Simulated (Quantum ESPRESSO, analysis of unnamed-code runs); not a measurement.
## BN (P6_3mc):H_i (+1), modes by finite differences (Quantum ESPRESSO)

Aim: the highest vibrational modes at H_i in BN (P6_3mc), charge +1, from forces under small displacements. Model: a cell of 128 host atoms with 1 H put in.

Program: Quantum ESPRESSO 7.5. Level of theory: Quantum ESPRESSO plane-wave DFT, PBEsol, GBRV 1.5 PBEsol potentials; relaxation and finite-displacement force constants of a defect supercell. Results are calculated unless marked as measured.

## Step 1: The starting structure

The cell holds 129 atoms: 64 B, 64 N and 1 H. Its edges and angles: a = 12.177 Å, b = 12.177 Å, c = 9.828 Å, α = 126.2°, β = 126.2°, γ = 92.6°. It derives from BN. Nearest the centre at fractional (0.047, 0.047, 0.000): H129 at 0.03 Å, N9 at 1.65 Å, N11 at 1.65 Å, B67 at 1.66 Å, N58 at 1.66 Å, B116 at 1.67 Å, B1 at 1.67 Å, N46 at 1.96 Å. The cell carries charge +1.

The host's cell was relaxed beforehand at this level; the supercell's shortest repeat is 9.8 Å, and it is sampled at the zone centre.

## Step 2: Relaxation

Harmonic modes want a structure without forces; the start is slightly displaced and has no symmetry.

Input file pw.in:

```
&CONTROL
  calculation = 'relax'
  prefix = 'pwscf'
  outdir = './tmp'
  pseudo_dir = './pseudo'
  tprnfor = .true.
  disk_io = 'low'
  nstep = 90
  forc_conv_thr = 0.00047
  etot_conv_thr = 0.0001
/
&SYSTEM
  ibrav = 0
  nat = 129
  ntyp = 3
  ecutwfc = 45
  ecutrho = 360
  nbnd = 264
  occupations = 'smearing'
  smearing = 'fd'
  degauss = 0.00073499
  tot_charge = 1
  nosym = .true.
/
&ELECTRONS
  conv_thr = 1d-07
  electron_maxstep = 100
  mixing_beta = 0.5
/
&IONS
  ion_dynamics = 'bfgs'
/
ATOMIC_SPECIES
B     10.8100 b_pbesol_v1.4.uspp.F.UPF
N     14.0070 n_pbesol_v1.2.uspp.F.UPF
H      1.0080 h_pbesol_v1.4.uspp.F.UPF
CELL_PARAMETERS angstrom
  -7.6266155034    4.4032285547    8.4104861573
   7.6266155034   -4.4032285547    8.4104861573
   2.5422051678    4.4032285547   -8.4104861573
ATOMIC_POSITIONS crystal
B      0.1671223344    0.0835362230    0.2507650926
B      0.1651992096    0.3309392193   -0.0024753678
[... 2 atom lines left out ...]
B      0.2069134959    0.0411949232   -0.0022217970
B      0.2058267723    0.2913307096    0.2475912477
[... 2 atom lines left out ...]
N      0.0079128530    0.1749697754   -0.0002463749
[... 1 atom line left out ...]
N      0.2587892133    0.1736054917    0.2465222682
[... 1 atom line left out ...]
N      0.0531280121    0.1356603507    0.2522115934
[... 1 atom line left out ...]
N      0.3034834687    0.1349450475   -0.0016125426
N      0.3037122729    0.3840316925    0.2499134852
[... 1 atom line left out ...]
B      0.1674991258    0.3323330963    0.4984213169
[... 5 atom lines left out ...]
B      0.4578495827    0.2894599740    0.5004806269
[... 3 atom lines left out ...]
N      0.2609684240    0.4268866841    0.5004528870
N      0.0502341969    0.1342254764    0.7468626080
[... 1 atom line left out ...]
N      0.3029774307    0.1357060913    0.5016720615
[... 2 atom lines left out ...]
B      0.1655368240    0.8294603228   -0.0037802295
[... 7 atom lines left out ...]
N      0.0088719956    0.9235551862    0.2441624477
[... 1 atom line left out ...]
N      0.2597300860    0.9282329146   -0.0010439342
[... 1 atom line left out ...]
N      0.0517857085    0.8873019094    0.0019585305
[... 11 atom lines left out ...]
N      0.0094295410    0.9272261833    0.7492929767
[... 8 atom lines left out ...]
B      0.9183267482    0.0830309444    0.0031985899
[... 3 atom lines left out ...]
B      0.9584889010    0.0410889498    0.2521271571
B      0.9590056869    0.2890059290   -0.0024499322
[... 6 atom lines left out ...]
N      0.8005615069    0.1380684822   -0.0005711877
[... 7 atom lines left out ...]
B      0.9584676251    0.0419174593    0.7499342117
[... 16 atom lines left out ...]
B      0.9591896374    0.7909441182   -0.0018067892
[... 3 atom lines left out ...]
N      0.7627924770    0.9290118932    0.0047460516
[... 5 atom lines left out ...]
B      0.6677931362    0.8364873578    0.5029111408
[... 1 atom line left out ...]
B      0.9182480005    0.8328828333    0.7481104117
[... 1 atom line left out ...]
B      0.7088391769    0.7911800658    0.7500030268
[... 1 atom line left out ...]
B      0.9588014516    0.7918997472    0.5004685714
[... 2 atom lines left out ...]
N      0.7588376746    0.6738326353    0.7435284575
N      0.7586952744    0.9265312350    0.5006586798
[... 2 atom lines left out ...]
N      0.8018888574    0.6335434526    0.4981300049
N      0.8013139241    0.8828497276    0.7485986782
H      0.0497773285    0.0505127909    0.0043554787
K_POINTS gamma
```

Run with:

```
> OMP_NUM_THREADS=1 mpirun -n 4 pw.x -in pw.in > pw.out
```

What it wrote:

```text
[shortened: banners, details of potentials and solvers, and blank lines are left out]
     gamma-point specific algorithms are used
     one sub-group per band group will be used
     scalapack distributed-memory algorithm (size of sub-group:  2*  2 procs)
     bravais-lattice index     =            0
     lattice parameter (alat)  =      23.0120  a.u.
     unit-cell volume          =    5082.6419 (a.u.)^3
     number of atoms/cell      =          129
     number of atomic types    =            3
     number of electrons       =       512.00
     number of Kohn-Sham states=          264
     kinetic-energy cutoff     =      45.0000  Ry
     charge density cutoff     =     360.0000  Ry
     scf convergence threshold =      1.0E-07
     mixing beta               =       0.5000
     number of iterations used =            8  plain     mixing
     energy convergence thresh.=      1.0E-04
     force convergence thresh. =      4.7E-04
     Exchange-correlation= SLA  PW   PSX  PSC
                           (   1   4  10   8   0   0   0)
     nstep                     =           90
     crystal axes: (cart. coord. in units of alat)
               a(1) = (  -0.626291   0.361589   0.690661 )
               a(2) = (   0.626291  -0.361589   0.690661 )
               a(3) = (   0.208764   0.361589  -0.690661 )
     PseudoPot. # 1 for B  read from file:
     b_pbesol_v1.4.uspp.F.UPF
     Pseudo is Ultrasoft + core correction, Zval =  3.0
     PseudoPot. # 2 for N  read from file:
     n_pbesol_v1.2.uspp.F.UPF
     Pseudo is Ultrasoft + core correction, Zval =  5.0
     PseudoPot. # 3 for H  read from file:
     h_pbesol_v1.4.uspp.F.UPF
     Pseudo is Ultrasoft, Zval =  1.0
     atomic species   valence    mass     pseudopotential
     B                 3.00    10.81000     B ( 1.00)
     N                 5.00    14.00700     N ( 1.00)
     H                 1.00     1.00800     H ( 1.00)
     No symmetry found
     site n.     atom                  positions (alat units)
         1        B      tau(   1) = (   0.0000014   0.1208978  -0.0000736  )
         2        B      tau(   2) = (   0.1032847  -0.0608248   0.3443733  )
         3        B      tau(   3) = (  -0.2086896   0.1221806   0.3449885  )
         4        B      tau(   4) = (  -0.0007644   0.1211331   0.3460344  )
[...]
number of k points=     1  Fermi-Dirac smearing, width (Ry)=  0.0007
                       cart. coord. in units 2pi/alat
        k(    1) = (   0.0000000   0.0000000   0.0000000), wk =   2.0000000
     Dense  grid:   293045 G-vectors     FFT dimensions: ( 144, 144, 120)
     Smooth grid:   103611 G-vectors     FFT dimensions: ( 100, 100,  80)
     starting charge     512.9813, renormalised to     512.0000
     Self-consistent Calculation
     iteration #  1     ecut=    45.00 Ry     beta= 0.50
     total energy              =   -1703.78089588 Ry
     estimated scf accuracy    <      14.57595015 Ry
     iteration #  2     ecut=    45.00 Ry     beta= 0.50
     total energy              =   -1706.72151871 Ry
     estimated scf accuracy    <       1.11679627 Ry
     iteration #  3     ecut=    45.00 Ry     beta= 0.50
     total energy              =   -1706.68481968 Ry
     estimated scf accuracy    <       0.29880413 Ry
[...]
[... 223 further cycles ...]
[...]
estimated scf accuracy    <       0.00000033 Ry
     iteration #  3     ecut=    45.00 Ry     beta= 0.50
     total energy              =   -1706.94118842 Ry
     estimated scf accuracy    <       0.00000004 Ry
     iteration #  4     ecut=    45.00 Ry     beta= 0.50
     total energy              =   -1706.94118843 Ry
     estimated scf accuracy    <          3.5E-09 Ry
     iteration #  5     ecut=    45.00 Ry     beta= 0.50
     End of self-consistent calculation
          k = 0.0000 0.0000 0.0000 ( 12938 PWs)   bands (ev):
    -9.2094  -8.1766  -7.8785  -7.6979  -7.6324  -7.5141  -7.4839  -7.4197
    -7.3890  -7.3627  -7.3613  -7.3152  -7.3123  -6.5032  -6.4288  -6.3739
    -6.3368  -5.6902  -5.4534  -5.3941  -5.2474  -5.2376  -5.1783  -5.0988
    -5.0613  -5.0551  -5.0218  -5.0177  -4.9781  -4.9485  -4.9005  -4.8907
[...]
the Fermi energy is    14.5518 ev
!    total energy              =   -1706.94118843 Ry
     estimated scf accuracy    <          4.8E-10 Ry
     smearing contrib. (-TS)   =       0.00000000 Ry
     internal energy E=F+TS    =   -1706.94118843 Ry
     The total energy is F=E-TS. E is the sum of the following terms:
     one-electron contribution =     292.20275031 Ry
     hartree contribution      =     230.45803063 Ry
     xc contribution           =    -542.60563566 Ry
     ewald contribution        =   -1686.99633371 Ry
     convergence has been achieved in   5 iterations
     Forces acting on atoms (cartesian axes, Ry/au):
     atom    1 type  1   force =     0.00014736   -0.00004212   -0.00000623
     atom    2 type  1   force =     0.00002189   -0.00003509    0.00001390
     atom    3 type  1   force =    -0.00005144    0.00002570    0.00002634
     atom    4 type  1   force =     0.00002791   -0.00000968   -0.00001375
[...]
Total force =     0.001397     Total SCF correction =     0.000050
     Energy error            =      4.0E-06 Ry
     Gradient error          =      4.9E-04 Ry/Bohr
     number of scf cycles    =  36
     number of bfgs steps    =  35
     energy             old  =   -1706.9411843936 Ry
     energy             new  =   -1706.9411884294 Ry
     CASE: energy            _new < energy            _old
     new trust radius        =       0.0063713415 bohr
     new conv_thr            =       0.0000000010 Ry
ATOMIC_POSITIONS (crystal)
B                0.1651568167        0.0738974875        0.2489754861
B                0.1641092276        0.3328972482       -0.0055796581
B                0.4164072095        0.0821987478       -0.0013310483
B                0.4153439733        0.3311295509        0.2482067823
[...]
Self-consistent Calculation
     iteration #  1     ecut=    45.00 Ry     beta= 0.50
     total energy              =   -1706.94119119 Ry
     estimated scf accuracy    <       0.00000134 Ry
     iteration #  2     ecut=    45.00 Ry     beta= 0.50
     total energy              =   -1706.94119127 Ry
     estimated scf accuracy    <       0.00000025 Ry
     iteration #  3     ecut=    45.00 Ry     beta= 0.50
     total energy              =   -1706.94119129 Ry
     estimated scf accuracy    <       0.00000006 Ry
     iteration #  4     ecut=    45.00 Ry     beta= 0.50
     total energy              =   -1706.94119130 Ry
     estimated scf accuracy    <          3.0E-09 Ry
     iteration #  5     ecut=    45.00 Ry     beta= 0.50
     End of self-consistent calculation
          k = 0.0000 0.0000 0.0000 ( 12938 PWs)   bands (ev):
    -9.2095  -8.1769  -7.8783  -7.6979  -7.6325  -7.5141  -7.4838  -7.4195
    -7.3888  -7.3630  -7.3615  -7.3152  -7.3123  -6.5033  -6.4287  -6.3738
    -6.3369  -5.6903  -5.4532  -5.3941  -5.2474  -5.2374  -5.1783  -5.0987
    -5.0614  -5.0552  -5.0218  -5.0178  -4.9781  -4.9484  -4.9005  -4.8908
[...]
the Fermi energy is    14.5518 ev
!    total energy              =   -1706.94119130 Ry
     estimated scf accuracy    <          5.2E-10 Ry
     smearing contrib. (-TS)   =       0.00000000 Ry
     internal energy E=F+TS    =   -1706.94119130 Ry
     The total energy is F=E-TS. E is the sum of the following terms:
     one-electron contribution =     292.20449190 Ry
     hartree contribution      =     230.45716806 Ry
     xc contribution           =    -542.60558281 Ry
     ewald contribution        =   -1686.99726846 Ry
     convergence has been achieved in   5 iterations
     Forces acting on atoms (cartesian axes, Ry/au):
     atom    1 type  1   force =     0.00006391    0.00003046    0.00000770
     atom    2 type  1   force =    -0.00001909   -0.00003782   -0.00001688
     atom    3 type  1   force =     0.00002164    0.00003069    0.00002964
     atom    4 type  1   force =     0.00000118   -0.00000645    0.00000180
[...]
Total force =     0.001103     Total SCF correction =     0.000056
     Energy error            =      2.9E-06 Ry
     Gradient error          =      3.6E-04 Ry/Bohr
     bfgs converged in  37 scf cycles and  36 bfgs steps
     (criteria: energy <  1.0E-04 Ry, force <  4.7E-04 Ry/Bohr)
     End of BFGS Geometry Optimization
     Final energy             =   -1706.9411913007 Ry
Begin final coordinates
ATOMIC_POSITIONS (crystal)
B                0.1651568167        0.0738974875        0.2489754861
B                0.1641092276        0.3328972482       -0.0055796581
B                0.4164072095        0.0821987478       -0.0013310483
B                0.4153439733        0.3311295509        0.2482067823
[...]
End final coordinates
   JOB DONE.
```

Run time: 25 min. Hardware: 4 MPI ranks of Arm Neoverse V1, shared host; peak memory 1.8 GiB.

Step by step (22 of 37):

```csv
step,energy less that of the first step (eV)
0,0.0000
2,-1.7050
3,-1.8260
5,-2.0516
7,-2.3769
9,-2.6499
10,-2.7081
12,-2.7615
14,-2.7803
15,-2.7830
17,-2.7861
19,-2.7890
21,-2.7939
22,-2.7977
24,-2.8059
26,-2.8169
27,-2.8227
29,-2.8288
31,-2.8299
33,-2.8301
34,-2.8302
36,-2.8303
```

The atoms that moved most (Å):

```csv
atom,dx,dy,dz,length
H129,0.358,0.621,0.695,0.998
B6,0.294,-0.115,0.147,0.348
N11,-0.147,0.056,-0.077,0.175
B1,-0.063,0.026,-0.083,0.107
B5,-0.104,0.015,-0.009,0.106
B72,0.068,-0.045,0.009,0.083
N44,-0.065,0.010,-0.023,0.069
N16,0.058,-0.035,0.010,0.068
```

First to last step the energy falls by 2.830 eV; the largest move, 1.00 Å, is that of H129.

## Step 3: Displaced atoms

Forces at +u and −u give one row of force constants by a central difference; the threshold is tighter, since small differences of forces are read.

4 atoms, the light atom and those nearest to it (B6, N9, N11 and H129) are moved by ±0.015 Å along x, y and z, one at a time: 24 runs. The first:

Input file pw.in:

```
&CONTROL
  calculation = 'scf'
  prefix = 'pwscf'
  outdir = './tmp'
  pseudo_dir = './pseudo'
  tprnfor = .true.
  disk_io = 'low'
/
&SYSTEM
  ibrav = 0
  nat = 129
  ntyp = 3
  ecutwfc = 45
  ecutrho = 360
  nbnd = 264
  occupations = 'smearing'
  smearing = 'fd'
  degauss = 0.00073499
  tot_charge = 1
  nosym = .true.
/
&ELECTRONS
  conv_thr = 3d-09
  electron_maxstep = 100
  mixing_beta = 0.5
  startingpot = 'file'
  startingwfc = 'file'
/
ATOMIC_SPECIES
B     10.8100 b_pbesol_v1.4.uspp.F.UPF
N     14.0070 n_pbesol_v1.2.uspp.F.UPF
H      1.0080 h_pbesol_v1.4.uspp.F.UPF
CELL_PARAMETERS angstrom
  -7.6266155034    4.4032285547    8.4104861573
   7.6266155034   -4.4032285547    8.4104861573
   2.5422051678    4.4032285547   -8.4104861573
ATOMIC_POSITIONS crystal
B      0.1651568167    0.0738974875    0.2489754861
B      0.1641092276    0.3328972482   -0.0055796581
[... 6 atom lines left out ...]
N      0.0100635113    0.1794666336    0.0007468125
[... 1 atom line left out ...]
N      0.2605713013    0.1577837485    0.2416755651
[... 46 atom lines left out ...]
N      0.0102860159    0.9259615275    0.7497050106
[... 8 atom lines left out ...]
B      0.9153621372    0.0820806474   -0.0001876619
[... 48 atom lines left out ...]
B      0.9154067023    0.8308949089    0.7479963665
[... 12 atom lines left out ...]
H      0.1615990442    0.1622398723    0.1452824167
K_POINTS gamma
```

What it wrote:

```text
[shortened: banners, details of potentials and solvers, and blank lines are left out]
[banner, memory and clock lines left out]
     gamma-point specific algorithms are used
     one sub-group per band group will be used
     bravais-lattice index     =            0
     lattice parameter (alat)  =      23.0120  a.u.
     unit-cell volume          =    5082.6419 (a.u.)^3
     number of atoms/cell      =          129
     number of atomic types    =            3
     number of electrons       =       512.00
     number of Kohn-Sham states=          264
     kinetic-energy cutoff     =      45.0000  Ry
     charge density cutoff     =     360.0000  Ry
     scf convergence threshold =      3.0E-09
     mixing beta               =       0.5000
     number of iterations used =            8  plain     mixing
     Exchange-correlation= SLA  PW   PSX  PSC
                           (   1   4  10   8   0   0   0)
     crystal axes: (cart. coord. in units of alat)
[...]
The initial density is read from file :
     ./tmp/pwscf.save/charge-density
     Self-consistent Calculation
     iteration #  1     ecut=    45.00 Ry     beta= 0.50
     total energy              =   -1706.94040246 Ry
     estimated scf accuracy    <       0.00191614 Ry
     iteration #  2     ecut=    45.00 Ry     beta= 0.50
[...]
total energy              =   -1706.94095829 Ry
     estimated scf accuracy    <          4.6E-09 Ry
     iteration #  8     ecut=    45.00 Ry     beta= 0.50
[...]
k = 0.0000 0.0000 0.0000 ( 12938 PWs)   bands (ev):
    -9.2052  -8.1568  -7.8824  -7.6987  -7.6319  -7.5195  -7.4859  -7.4204
[...]
the Fermi energy is    14.5526 ev
!    total energy              =   -1706.94095829 Ry
     estimated scf accuracy    <          3.6E-10 Ry
[...]
convergence has been achieved in   8 iterations
     Forces acting on atoms (cartesian axes, Ry/au):
     atom    1 type  1   force =    -0.00044868    0.00022291    0.00132968
[...]
Total force =     0.021263     Total SCF correction =     0.000031
```

Run time: 48 s. Hardware: 4 MPI ranks; peak memory 1 GiB; 3.2 min of CPU time.

Force on H129 when it is itself moved (eV/Å):

```csv
move,Fx,Fy,Fz
−x,0.2661,-0.2330,0.0552
+x,-0.2502,0.2123,-0.0634
−y,-0.1993,0.3555,-0.0089
+y,0.2468,-0.3943,0.0061
−z,0.0657,-0.0078,0.0601
+z,-0.0528,0.0072,-0.0645
```

The 24 runs took 19 min together.

## Step 4: The modes

The force constants among the moved atoms are symmetrised, corrected on the diagonal by the sum over all atoms, weighted by the masses and diagonalised.

Frequencies (cm⁻¹): 349, 642, 663, 729, 775, 782, 800, 830, 1058, 1089, 1561, 3245.

The highest, neighbours within 1.3 cm⁻¹ together:

```csv
mode (cm⁻¹),modes,mostly on,share
3245,1,H129,0.94
1561,1,H129,0.84
1089,1,B6,0.88
1058,1,B6,0.63
830,1,2 N atoms,0.91
800,1,2 N atoms,0.86
782,1,2 N atoms,0.96
775,1,2 N atoms,0.97
```

With one mass changed (modes that lie mostly on that atom and can be followed):

```csv
atom,new mass (u),mode (cm⁻¹),with the new mass (cm⁻¹),old over new
H129,2.014,3245,2370,1.369
H129,2.014,1561,1208,1.293
```

## Step 5: Summary of results

| Item | Value |
| --- | --- |
| atoms displaced | 4 |
| highest modes | 3245, 1561, 1089, 1058 cm⁻¹ |
| highest mode lies on | H129, share 0.94 |

In words: The highest mode lies at 3245 cm⁻¹, with a share of 0.94 on H129. In the relaxed cell the nearest neighbours of H129 are N11 at 1.03 Å, B6 at 1.41 Å and N9 at 1.66 Å. A mass of 2.01 u on H129 moves the 3245 cm⁻¹ mode to 2370 cm⁻¹, a ratio of 1.369 against 1.414 for the atom alone on a fixed wall. The host's spectrum isn't part of this session; modes inside it are discrete here only because the other atoms are held. The runs told in this session's steps took 44 min of wall time together, on 4 MPI ranks. Limits: harmonic modes at zero temperature, one cell at the zone centre, and PBEsol's own bond lengths, which move frequencies by a few per cent; hydrogen in a bridge or a short hydrogen bond is strongly anharmonic, and modes on the outer displaced atoms depend on the cut.

[Logs are printed without paths, hosts, clocks, repeated set-up lines and the standing remarks that a program may print on its own settings, such as how far it seeks lower states.]

[Hosts, paths, dates, database ids (printed as entryN), source tags and the programs' standing remarks are cut or masked in the printed files.]
